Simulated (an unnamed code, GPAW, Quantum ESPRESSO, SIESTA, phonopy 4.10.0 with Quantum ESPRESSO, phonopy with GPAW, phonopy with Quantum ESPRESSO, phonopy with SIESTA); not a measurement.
# KH3Pb (Pm-3m): modes at Γ in several programs

Is this structure of KH3Pb (Pm-3m) stable at the zone centre, and do the programs agree?

Program: Quantum ESPRESSO 7.5. Level of theory: DFT LDA, plane waves, GBRV ultrasoft pseudopotentials (first level). Results are calculated unless marked as measured.

The structure was built from a prototype and need not be the compound's stable phase.

## Step 1: The starting structure

The structure is cubic, space group Pm-3m (No. 221). The conventional cell has a = 5.025 Å, b = 5.025 Å, c = 5.025 Å, α = 90.00°, β = 90.00°, γ = 90.00°. Nearest to K lie 12 H at 3.55 Å. Nearest to Pb lie 6 H at 2.51 Å. Nearest to H lie 2 Pb at 2.51 Å. Farther neighbours are not listed.

## Step 2: A probe with smearing

A cheap run with smearing and empty bands tells whether the crystal has a gap, which sets the smearing width and the k meshes later on.

This step: DFT LDA, scalar-relativistic, plane waves, PAW; PAW set soft_1 (unnamed code).

input.yaml

```yaml
crystal:
  lattice:
    - [5.0246, 0.0, 0.0]
    - [0.0, 5.0246, 0.0]
    - [0.0, 0.0, 5.0246]
  atoms:
    - { symbol: K, position: [0.0, 0.0, 0.0] }
    - { symbol: Pb, position: [0.5, 0.5, 0.5] }
    - { symbol: H, position: [0.5, 0.5, 0.0] }
    - { symbol: H, position: [0.5, 0.0, 0.5] }
    - { symbol: H, position: [0.0, 0.5, 0.5] }
kpoints:
  mp_grid: { grid: [4, 4, 4] }
hamiltonian:
  xc: lda
  pseudopotentials: { kind: paw, paw: { folder: soft_1 }, xc_functional: pbe }
scf:
  occupations: { method: gaussian, width: 0.1 }
output:
  forces: true
  stress: true
  eigenvalues: true
```

The run is started by

```bash
dft run input.yaml --threads 4 --pin off --max-ram 9216MiB --backend cpu --events-out ev --progress --plain --runs-dir out
```

Numbers of over 12 decimals in the logs are rounded to 6 here.

Output:

```text
Engine: dft, aarch64-unknown-linux-gnu
Pseudopotentials: kind: paw
Pseudopotential: K, paw, valence charge 9, recommended cutoff 420 eV (normal), soft_1/K.paw
Pseudopotential: Pb, paw, valence charge 14, recommended cutoff 420 eV (normal), soft_1/Pb.paw
Pseudopotential: H, paw, valence charge 1, recommended cutoff 420 eV (normal), soft_1/H.paw
Functional definition: SPW92
  exchange = slater_x
  correlation = pw_c
Crystal: 5 atoms, lattice volume = 126.854 Å³
Basis set: ecut = 420 eV, 2517 PW (Γ)
Bands: 18, of which v1, the nominal top of the filled ones, is band 13 counted from 1 (12 counted from 0)
Symmetry: 48 space group operations
Space group: Pm-3m (ITA 221), of the structure as read, at distance tolerance 5.0e-5 Å
k-points: 10 of 64
Non-local potential: K, projectors of the file, l = 0: 3, l = 1: 2, l = 2: 2
Non-local potential: Pb, projectors of the file, l = 0: 2, l = 1: 2, l = 2: 2, l = 3: 1
[...]
--- Forces (eV/Å), atoms counted from 1 ---
  atom   1  K     -0.00000000    -0.00000000     0.00000000
  atom   2  Pb     0.00000000     0.00000000     0.00000000
  atom   3  H      0.00000000     0.00000000     0.00000000
  atom   4  H      0.00000000    -0.00000000     0.00000000
  atom   5  H      0.00000000     0.00000000     0.00000000
  max |Σ_I F_I| component: 2.12e-29 eV/Å
--- Stress (GPa, compression-positive) ---
       -5.113241       0.000000       0.000000
       -0.000000      -5.113241       0.000000
       -0.000000       0.000000      -5.113241
  P = ⅓ Tr σ = -5.1132 GPa (-51.132 kbar)
--- Band table (eV; the first three rows and the last of 10) ---
  k-point 0: bands = [... 9 lower, -6.4633, 1.1331, 1.1331, 1.9077, 3.0037, 3.0037, 3.0037, 7.2078, ... 1 higher]
  k-point 1: bands = [... 9 lower, -6.3170, -0.3303, 1.2104, 1.8295, 3.0961, 3.0961, 5.3623, 6.5760, ... 1 higher]
  k-point 2: bands = [... 9 lower, -6.1479, -1.2276, 1.2940, 2.0468, 3.1952, 3.1952, 5.4816, 6.3727, ... 1 higher]
  k-point 9: bands = [... 9 lower, -5.5391, -0.8604, -0.8604, -0.8604, 5.3694, 5.3694, 5.3694, 7.0372, ... 1 higher]
[key lines of the parts left out:]
SCF converged after 8 iterations
Free energy (F): -13145.681483 eV
Fermi energy:    2.525241 eV
```

Run time: 0.6 s. Hardware: 4 threads of Arm Neoverse V2, shared host; peak memory 0.34 GiB.

Worked out from the results:

```yaml
pressure: -5.113 GPa
gap_on_the_k_mesh: 0.9568 eV
volume_per_atom: 25.37 Å³
```

A gap of 0.96 eV opens on this mesh, so the crystal is taken as an insulator; the start stands at -5.1 GPa.

## Step 3: The level's own cell, Quantum ESPRESSO LDA

A level has its own equilibrium cell, which is sought here; levels that aren't relaxed below take the first one's cell. Plane waves with GBRV ultrasoft potentials: the basis doesn't move with the atoms and converges with the cutoff.

This step: DFT LDA, plane waves, GBRV ultrasoft pseudopotentials (Quantum ESPRESSO 7.5).

relax.py

```python
import os
import numpy as np
from ase.io import read, write
from ase.calculators.espresso import Espresso, EspressoProfile
from ase.constraints import FixSymmetry
from ase.optimize import BFGS
from ase.filters import FrechetCellFilter

def calculator(label):
    return Espresso(profile=EspressoProfile(command='mpirun -n 4 pw.x -nk 4', pseudo_dir=os.path.abspath('pseudo')), directory=label,
                    pseudopotentials={'K': 'K.upf', 'Pb': 'Pb.upf', 'H': 'H.upf'}, kpts=(6, 6, 6),
                    input_data=dict(ecutwfc=54.0, ecutrho=324.0, occupations='smearing', smearing='gaussian', degauss=0.002, conv_thr=1e-10,
                                    mixing_beta=0.7, electron_maxstep=200, tprnfor=True, tstress=True, disk_io='none'))

atoms = read('POSCAR')
atoms.set_constraint(FixSymmetry(atoms, symprec=1e-3))
atoms.calc = calculator('relax')
opt = BFGS(FrechetCellFilter(atoms), trajectory='relax.traj')
if not opt.run(fmax=0.002, steps=80):
    raise RuntimeError('relaxation not converged')
print('cell', atoms.cell.cellpar().round(4), 'volume per atom', round(atoms.get_volume() / len(atoms), 4))
```

POSCAR

```
K  Pb H 
 1.0000000000000000
     5.0246000000000004    0.0000000000000000    0.0000000000000000
     0.0000000000000000    5.0246000000000004    0.0000000000000000
     0.0000000000000000    0.0000000000000000    5.0246000000000004
 K   Pb  H  
   1   1   3
Direct
  0.0000000000000000  0.0000000000000000  0.0000000000000000
  0.5000000000000000  0.5000000000000000  0.5000000000000000
  0.5000000000000000  0.5000000000000000  0.0000000000000000
  0.5000000000000000  0.0000000000000000  0.5000000000000000
  0.0000000000000000  0.5000000000000000  0.5000000000000000
```

The run is started by

```bash
python relax.py
```

Output:

```text
[clock times left out]
Step          Energy          fmax
BFGS:    0    -3052.204625        0.873564
BFGS:    1    -3052.236971        0.862423
BFGS:    2    -3052.693720        0.655664
BFGS:    3    -3053.009019        0.388991
BFGS:    4    -3053.147617        0.082105
BFGS:    5    -3053.152348        0.021338
BFGS:    6    -3053.152760        0.000613
cell [ 4.4077  4.4077  4.4077 90.     90.     90.    ] volume per atom 17.1265
```

Relaxation path:

```tsv
step	energy less that of the first step (eV)	volume (Å³)
1	0.0000	126.85
2	-0.0323	125.91
3	-0.4891	111.67
4	-0.8044	99.04
5	-0.9430	87.84
6	-0.9477	85.07
7	-0.9481	85.63
```

```tsv
cell as run	before	after	change
a (Å)	5.025	4.408	-12.3 %
b (Å)	5.025	4.408	-12.3 %
c (Å)	5.025	4.408	-12.3 %
volume (Å³/atom)	25.37	17.13	-32.5 %
```

The relaxed structure:

```xyz
5
Lattice="4.4077 0.0000 0.0000 0.0000 4.4077 0.0000 0.0000 0.0000 4.4077" Properties=species:S:1:pos:R:3 pbc="T T T"
K     0.0000    0.0000    0.0000
Pb    2.2039    2.2039    2.2039
H     2.2039    2.2039    0.0000
H     2.2039    0.0000    2.2039
H     0.0000    2.2039    2.2039
```

Numbers from this step:

```
volume per atom : 17.13 Å³
```

The cutoff is raised for this step, since the stress converges more slowly than the forces and a low one would shrink the cell.

## Step 4: Forces on displaced atoms, Quantum ESPRESSO LDA (own cell)

At the zone centre all cells move alike, so single atoms of the unit cell are moved, by 0.02 Å along the few directions that symmetry leaves unlike.

forces.py

```python
import os
import numpy as np
from ase.io import read, write
from ase.calculators.espresso import Espresso, EspressoProfile
from glob import glob

def calculator(label):
    return Espresso(profile=EspressoProfile(command='mpirun -n 4 pw.x -nk 4', pseudo_dir=os.path.abspath('pseudo')), directory=label,
                    pseudopotentials={'K': 'K.upf', 'Pb': 'Pb.upf', 'H': 'H.upf'}, kpts=(6, 6, 6),
                    input_data=dict(ecutwfc=40.0, ecutrho=240.0, occupations='smearing', smearing='gaussian', degauss=0.002, conv_thr=1e-10,
                                    mixing_beta=0.7, electron_maxstep=200, tprnfor=True, tstress=False, disk_io='none'))

forces = []
for name in sorted(glob('POSCAR-*')):
    atoms = read(name, format='vasp')
    atoms.calc = calculator(name.replace('POSCAR', 'disp'))
    forces.append(atoms.get_forces())
    print(name, 'energy', round(atoms.get_potential_energy(), 6), 'eV  largest force', round(float(abs(forces[-1]).max()), 5), 'eV/A', flush=True)
np.save('forces.npy', np.array(forces))
```

POSCAR

```
K  Pb H 
 1.0000000000000000
     4.4077121000000021    0.0000000000000000    0.0000000000000000
     0.0000000000000000    4.4077121000000021    0.0000000000000000
     0.0000000000000000    0.0000000000000000    4.4077121000000021
 K   Pb  H  
   1   1   3
Direct
  0.0000000000000000  0.0000000000000000  0.0000000000000000
  0.5000000000000000  0.5000000000000000  0.5000000000000000
  0.5000000000000000  0.5000000000000000  0.0000000000000000
  0.5000000000000000  0.0000000000000000  0.5000000000000000
  0.0000000000000000  0.5000000000000000  0.5000000000000000
```

displace.py

```python
import phonopy
from phonopy.interface.calculator import read_crystal_structure, write_supercells_with_displacements

cell, info = read_crystal_structure('POSCAR', interface_mode='vasp')
ph = phonopy.Phonopy(cell, supercell_matrix=[1, 1, 1], primitive_matrix='P')
ph.generate_displacements(distance=0.02)
write_supercells_with_displacements('vasp', ph.supercell, ph.supercells_with_displacements)
ph.save('phonopy_disp.yaml')
print(len(ph.supercells_with_displacements), 'displaced supercells of', len(ph.supercell), 'atoms')
```

The run is started by

```bash
python displace.py
python forces.py
```

Output:

```text
POSCAR-001 energy -3053.115826 eV  largest force 0.01944 eV/A
POSCAR-002 energy -3053.115674 eV  largest force 0.04032 eV/A
POSCAR-003 energy -3053.116226 eV  largest force 0.05114 eV/A
```

The largest force components lie between 0.019 and 0.051 eV/Å. The forces are taken at 40 Ry, well under the cutoff of the relaxation, so they carry a larger basis error.

## Step 5: Force constants by phonopy, Quantum ESPRESSO LDA (own cell)

Forces over shifts give the constants, symmetry fills in the rest, and the drift of the forces is removed so that the acoustic modes vanish at Γ.

phonons.py

```python
import numpy as np
import phonopy

ph = phonopy.load('phonopy_disp.yaml', produce_fc=False, is_nac=False)
f = np.load('forces.npy')
ph.forces = f - f.mean(axis=1, keepdims=True)
ph.produce_force_constants()
ph.symmetrize_force_constants()
ph.run_qpoints([[0, 0, 0]])
print('THz', np.round(ph.qpoints.frequencies[0], 3))
ph.set_irreps([0, 0, 0], degeneracy_tolerance=0.05)
ph.show_irreps()
```

The run is started by

```bash
python phonons.py
```

Output:

```text
THz [-30.312 -30.312 -30.312  -2.796  -2.796  -2.796  -0.     -0.     -0.
   1.344   1.344   1.344   9.967   9.967   9.967]

-------------------------------
  Irreducible representations
-------------------------------
q-point: [0. 0. 0.]
Point group: m-3m
Point group at q-point: m-3m

Original rotation matrices:

     1         2         3         4         5         6
 --------  --------  --------  --------  --------  --------
  1  0  0  -1  0  0   0 -1  0   0  1  0  -1  0  0   1  0  0
  0  1  0   0 -1  0   1  0  0  -1  0  0   0 -1  0   0  1  0
  0  0  1   0  0 -1   0  0  1   0  0 -1   0  0  1   0  0 -1

     7         8         9        10        11        12
 --------  --------  --------  --------  --------  --------
  0  1  0   0 -1  0   1  0  0  -1  0  0   0 -1  0   0  1  0
 -1  0  0   1  0  0   0 -1  0   0  1  0  -1  0  0   1  0  0
  0  0  1   0  0 -1   0  0 -1   0  0  1   0  0 -1   0  0  1

    13        14        15        16        17        18
 --------  --------  --------  --------  --------  --------
 -1  0  0   1  0  0   0  1  0   0 -1  0   0  0  1   0  0 -1
  0  1  0   0 -1  0   1  0  0  -1  0  0   1  0  0  -1  0  0
  0  0 -1   0  0  1   0  0 -1   0  0  1   0  1  0   0 -1  0

    19        20        21        22        23        24
 --------  --------  --------  --------  --------  --------
  0  0  1   0  0 -1   0  0  1   0  0 -1   0  0  1   0  0 -1
  0 -1  0   0  1  0  -1  0  0   1  0  0   0  1  0   0 -1  0
  1  0  0  -1  0  0   0 -1  0   0  1  0  -1  0  0   1  0  0

    25        26        27        28        29        30
 --------  --------  --------  --------  --------  --------
  0  0 -1   0  0  1   0  0 -1   0  0  1   0  0 -1   0  0  1
  1  0  0  -1  0  0   0 -1  0   0  1  0  -1  0  0   1  0  0
  0 -1  0   0  1  0  -1  0  0   1  0  0   0  1  0   0 -1  0

    31        32        33        34        35        36
 --------  --------  --------  --------  --------  --------
  0  0 -1   0  0  1   0  1  0   0 -1  0   1  0  0  -1  0  0
[...]
37        38        39        40        41        42
 --------  --------  --------  --------  --------  --------
[...]
43        44        45        46        47        48
 --------  --------  --------  --------  --------  --------
[...]
Transformation matrix:

 1.000  0.000  0.000
 0.000  1.000  0.000
 0.000  0.000  1.000

Rotation matrices after transformation matrix:

     E         i        C4        S4       C4^2       sgh
 --------  --------  --------  --------  --------  --------
[...]
C4        S4       C4^2       sgh       C2        sgd
 --------  --------  --------  --------  --------  --------
[...]
C4^2       sgh       C2        sgd       C3        S6
 --------  --------  --------  --------  --------  --------
[...]
C2        sgd       C3        S6        C4        S4
 --------  --------  --------  --------  --------  --------
[...]
C3        S6        C2        sgd       C3        S6
 --------  --------  --------  --------  --------  --------
[...]
C4        S4        C3        S6        C4        S4
 --------  --------  --------  --------  --------  --------
[...]
0  1  0   0 -1  0   0  0  1   0  0 -1   0  0  1   0  0 -1
  1  0  0  -1  0  0   1  0  0  -1  0  0   0 -1  0   0  1  0

    C3        S6        C2        sgd       C3        S6
 --------  --------  --------  --------  --------  --------
  0 -1  0   0  1  0  -1  0  0   1  0  0   0 -1  0   0  1  0
  0  0  1   0  0 -1   0  0  1   0  0 -1   0  0 -1   0  0  1
 -1  0  0   1  0  0   0  1  0   0 -1  0   1  0  0  -1  0  0

    C2        sgd       C3        S6        C4        S4
 --------  --------  --------  --------  --------  --------
 -1  0  0   1  0  0   0  1  0   0 -1  0   1  0  0  -1  0  0
  0  0 -1   0  0  1   0  0 -1   0  0  1   0  0 -1   0  0  1
  0 -1  0   0  1  0  -1  0  0   1  0  0   0  1  0   0 -1  0

Character table:

  1 ( -30.312): T1u
    ( 3,   0.0) ( 3, 180.0) ( 1,   0.0) ( 1, 180.0) ( 1, 180.0) ( 1,   0.0)
    ( 1,   0.0) ( 1, 180.0) ( 1, 180.0) ( 1,   0.0) ( 1, 180.0) ( 1,   0.0)
    ( 1, 180.0) ( 1,   0.0) ( 1, 180.0) ( 1,   0.0) ( 0,   0.0) ( 0,   0.0)
    ( 1, 180.0) ( 1,   0.0) ( 0,   0.0) ( 0,   0.0) ( 1,   0.0) ( 1, 180.0)
    ( 0,   0.0) ( 0,   0.0) ( 1, 180.0) ( 1,   0.0) ( 0,   0.0) ( 0,   0.0)
    ( 1,   0.0) ( 1, 180.0) ( 0,   0.0) ( 0,   0.0) ( 1,   0.0) ( 1, 180.0)
    ( 0,   0.0) ( 0,   0.0) ( 1, 180.0) ( 1,   0.0) ( 0,   0.0) ( 0,   0.0)
    ( 1, 180.0) ( 1,   0.0) ( 0,   0.0) ( 0,   0.0) ( 1,   0.0) ( 1, 180.0)

  4 (  -2.796): T2u
    ( 3,   0.0) ( 3, 180.0) ( 1, 180.0) ( 1,   0.0) ( 1, 180.0) ( 1,   0.0)
    ( 1, 180.0) ( 1,   0.0) ( 1, 180.0) ( 1,   0.0) ( 1,   0.0) ( 1, 180.0)
    ( 1, 180.0) ( 1,   0.0) ( 1,   0.0) ( 1, 180.0) ( 0,   0.0) ( 0,   0.0)
    ( 1,   0.0) ( 1, 180.0) ( 0,   0.0) ( 0,   0.0) ( 1, 180.0) ( 1,   0.0)
    ( 0,   0.0) ( 0,   0.0) ( 1,   0.0) ( 1, 180.0) ( 0,   0.0) ( 0,   0.0)
    ( 1, 180.0) ( 1,   0.0) ( 0,   0.0) ( 0,   0.0) ( 1, 180.0) ( 1,   0.0)
    ( 0,   0.0) ( 0,   0.0) ( 1,   0.0) ( 1, 180.0) ( 0,   0.0) ( 0,   0.0)
    ( 1,   0.0) ( 1, 180.0) ( 0,   0.0) ( 0,   0.0) ( 1, 180.0) ( 1,   0.0)

  7 (  -0.000): T1u
[...]
10 (   1.344): T1u
[...]
13 (   9.967): T1u
    ( 3,   0.0) ( 3, 180.0) ( 1,   0.0) ( 1, 180.0) ( 1, 180.0) ( 1,   0.0)
    ( 1,   0.0) ( 1, 180.0) ( 1, 180.0) ( 1,   0.0) ( 1, 180.0) ( 1,   0.0)
    ( 1, 180.0) ( 1,   0.0) ( 1, 180.0) ( 1,   0.0) ( 0,   0.0) ( 0,   0.0)
    ( 1, 180.0) ( 1,   0.0) ( 0,   0.0) ( 0,   0.0) ( 1,   0.0) ( 1, 180.0)
    ( 0,   0.0) ( 0,   0.0) ( 1, 180.0) ( 1,   0.0) ( 0,   0.0) ( 0,   0.0)
    ( 1,   0.0) ( 1, 180.0) ( 0,   0.0) ( 0,   0.0) ( 1,   0.0) ( 1, 180.0)
    ( 0,   0.0) ( 0,   0.0) ( 1, 180.0) ( 1,   0.0) ( 0,   0.0) ( 0,   0.0)
    ( 1, 180.0) ( 1,   0.0) ( 0,   0.0) ( 0,   0.0) ( 1,   0.0) ( 1, 180.0)
```

Worked out from the results:

```
highest optical zone-centre mode (no LO-TO term) : 332.5 cm⁻¹
lowest optical zone-centre mode                  : -1011 cm⁻¹
```

No LO-TO term; unit eigenvectors of the mass-weighted matrix. The modes at Γ (shares of kinetic energy by element, %) (negative means imaginary):

```tsv
mode	frequency (cm⁻¹)	symmetry	K %	Pb %	H %
1	-1011.1	T1u	0	0	100
2	-1011.1	T1u	0	0	100
3	-1011.1	T1u	0	0	100
4	-93.2	T2u	0	0	100
5	-93.2	T2u	0	0	100
6	-93.2	T2u	0	0	100
7	0.0	T1u	16	83	1
8	0.0	T1u	16	83	1
9	0.0	T1u	16	83	1
10	44.8	T1u	83	15	2
11	44.8	T1u	83	15	2
12	44.8	T1u	83	15	2
13	332.5	T1u	1	2	97
14	332.5	T1u	1	2	97
15	332.5	T1u	1	2	97
```

Displacements in mode 2 (-1011.1 cm⁻¹), the largest set to 1:
```
K1   0.00  0.00  0.00
Pb2  0.00  0.00  0.00
H3   0.00 -0.01  1.00
H4   0.00  0.08 -0.14
H5   0.00 -0.01 -0.14
```

Displacements in mode 14 (332.5 cm⁻¹), the largest set to 1:
```
K1   0.00 -0.01  0.02
Pb2  0.00  0.01 -0.02
H3  -0.02 -0.66  0.28
H4  -0.02 -0.18  1.00
H5  -0.01 -0.66  1.00
```

The lowest optical mode at Γ is imaginary, 1011i cm⁻¹.

## Step 6: Relaxing the cell, GPAW LDA

A level has its own equilibrium cell, which is sought here; levels that aren't relaxed below take the first one's cell. Plane waves don't move with the atoms and converge with the cutoff; the PAW setups add fixed atomic parts.

This step: DFT LDA, scalar-relativistic, plane waves, GPAW PAW setups (GPAW 26.7.0).

relax.py

```python
import os
import numpy as np
from ase.io import read, write
from gpaw import GPAW, PW, FermiDirac
from ase.constraints import FixSymmetry
from ase.optimize import BFGS
from ase.filters import FrechetCellFilter

def calculator(label):
    return GPAW(mode=PW(850), xc='LDA', kpts={'size': (6, 6, 6), 'gamma': True}, occupations=FermiDirac(0.01),
                convergence={'forces': 1e-4, 'density': 1e-7}, maxiter=200, txt=label + '.txt')

atoms = read('POSCAR')
atoms.set_constraint(FixSymmetry(atoms, symprec=1e-3))
atoms.calc = calculator('relax')
opt = BFGS(FrechetCellFilter(atoms), trajectory='relax.traj')
if not opt.run(fmax=0.002, steps=80):
    raise RuntimeError('relaxation not converged')
print('cell', atoms.cell.cellpar().round(4), 'volume per atom', round(atoms.get_volume() / len(atoms), 4))
```

POSCAR is that of step 4.

The run is started by

```bash
mpirun -n 4 gpaw python relax.py
```

Output:

```text
[clock times left out]
Step          Energy          fmax
BFGS:    0      -15.878927        0.008353
BFGS:    1      -15.878930        0.008122
BFGS:    2      -15.878973        0.000082
cell [ 4.4039  4.4039  4.4039 90.     90.     90.    ] volume per atom 17.0824
cell [ 4.4039  4.4039  4.4039 90.     90.     90.    ] volume per atom 17.0824
cell [ 4.4039  4.4039  4.4039 90.     90.     90.    ] volume per atom 17.0824
cell [ 4.4039  4.4039  4.4039 90.     90.     90.    ] volume per atom 17.0824
```

Little changed from the start: no atom moved by 0.005 Å and no cell edge by 0.1 %.

Numbers from this step:

```
volume per atom : 17.08 Å³
```

Its volume is 0.3 % below that of the first level. The cutoff is raised for this step, since the stress converges more slowly than the forces and a low one would shrink the cell.

(Part 1 of 2 ends here.)

[Host names and launcher messages were left out of these logs when they were recorded.]

[Logs are printed without paths, hosts, clocks, repeated set-up lines and the standing remarks that a program may print on its own settings, such as how far it seeks lower states.]

[Hosts, paths, dates, database ids (printed as entryN), source tags and the programs' standing remarks are cut or masked in the printed files.]
